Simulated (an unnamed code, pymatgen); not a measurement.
**What does Sc₃Rh₄Pb look like in a diffractometer?**

```cif
data_sample
_cell_length_a 7.21912
_cell_length_b 7.21912
_cell_length_c 9.41188
_cell_angle_alpha 90.0000
_cell_angle_beta 90.0000
_cell_angle_gamma 120.0000
_space_group_name_H-M_alt 'R3'
_space_group_IT_number 146
loop_
_space_group_symop_operation_xyz
  'x,y,z'
  '-y,x-y,z'
  '-x+y,-x,z'
  'x+666667/1000000,y+333333/1000000,z+333333/1000000'
  '-y+666667/1000000,x-y+333333/1000000,z+333333/1000000'
  '-x+y+666667/1000000,-x+333333/1000000,z+333333/1000000'
  'x+333333/1000000,y+666667/1000000,z+666667/1000000'
  '-y+333333/1000000,x-y+666667/1000000,z+666667/1000000'
  '-x+y+333333/1000000,-x+666667/1000000,z+666667/1000000'
loop_
_atom_site_label
_atom_site_type_symbol
_atom_site_fract_x
_atom_site_fract_y
_atom_site_fract_z
_atom_site_occupancy
  Pb1 Pb 0.333333 0.666667 0.82047 1
  Rh1 Rh 0.30600 0.88727 0.06396 1
  Rh2 Rh 0.333333 0.666667 0.49225 1
  Sc1 Sc 0.38142 0.43570 0.28134 1
```

A made-up structure: cell and coordinates come from a PBE relaxation of a made-up starting structure.

Q: Which lines appear with Co Kα (mean) X-rays, λ = 1.79026 Å between 5° and 45°, and how strong are they (all lines; no thermal factor)?

```csv
2θ (°),d (Å),I,hkl
19.795,5.2077,34.4,101
27.546,3.7598,4.3,012
28.717,3.6096,34.5,110
33.156,3.1373,14.6,003
35.123,2.9666,22.1,021
40.214,2.6039,36.8,202
44.423,2.3679,100.0,113
```

The strongest lines are 113 at 44.42°, 202 at 40.21° and 110 at 28.72°. These are simulated lines (pymatgen; kinematic powder X-ray diffraction, neutral independent atoms without anomalous dispersion, Lorentz-polarisation factor of an unpolarised beam without monochromator). In this Laue class inequivalent planes fall at the same angle; a line is named by one strong member, which may differ between radiations.

Wall times of the underlying runs (Sc3Rh4Pb), all on 4 threads of Arm Neoverse V1, shared host:

| program | run | level | atoms | k-mesh | cutoff | wall time |
| --- | --- | --- | --- | --- | --- | --- |
| pymatgen | X-ray powder pattern | – | – | – | – | 1.6 s |
| unnamed code | cell relaxation | PBE | 8 | 5×5×5 | 420 eV | 56 s |

[Logs are printed without paths, hosts, clocks, repeated set-up lines and the standing remarks that a program may print on its own settings, such as how far it seeks lower states.]

[A formula made up here can match a known compound.]
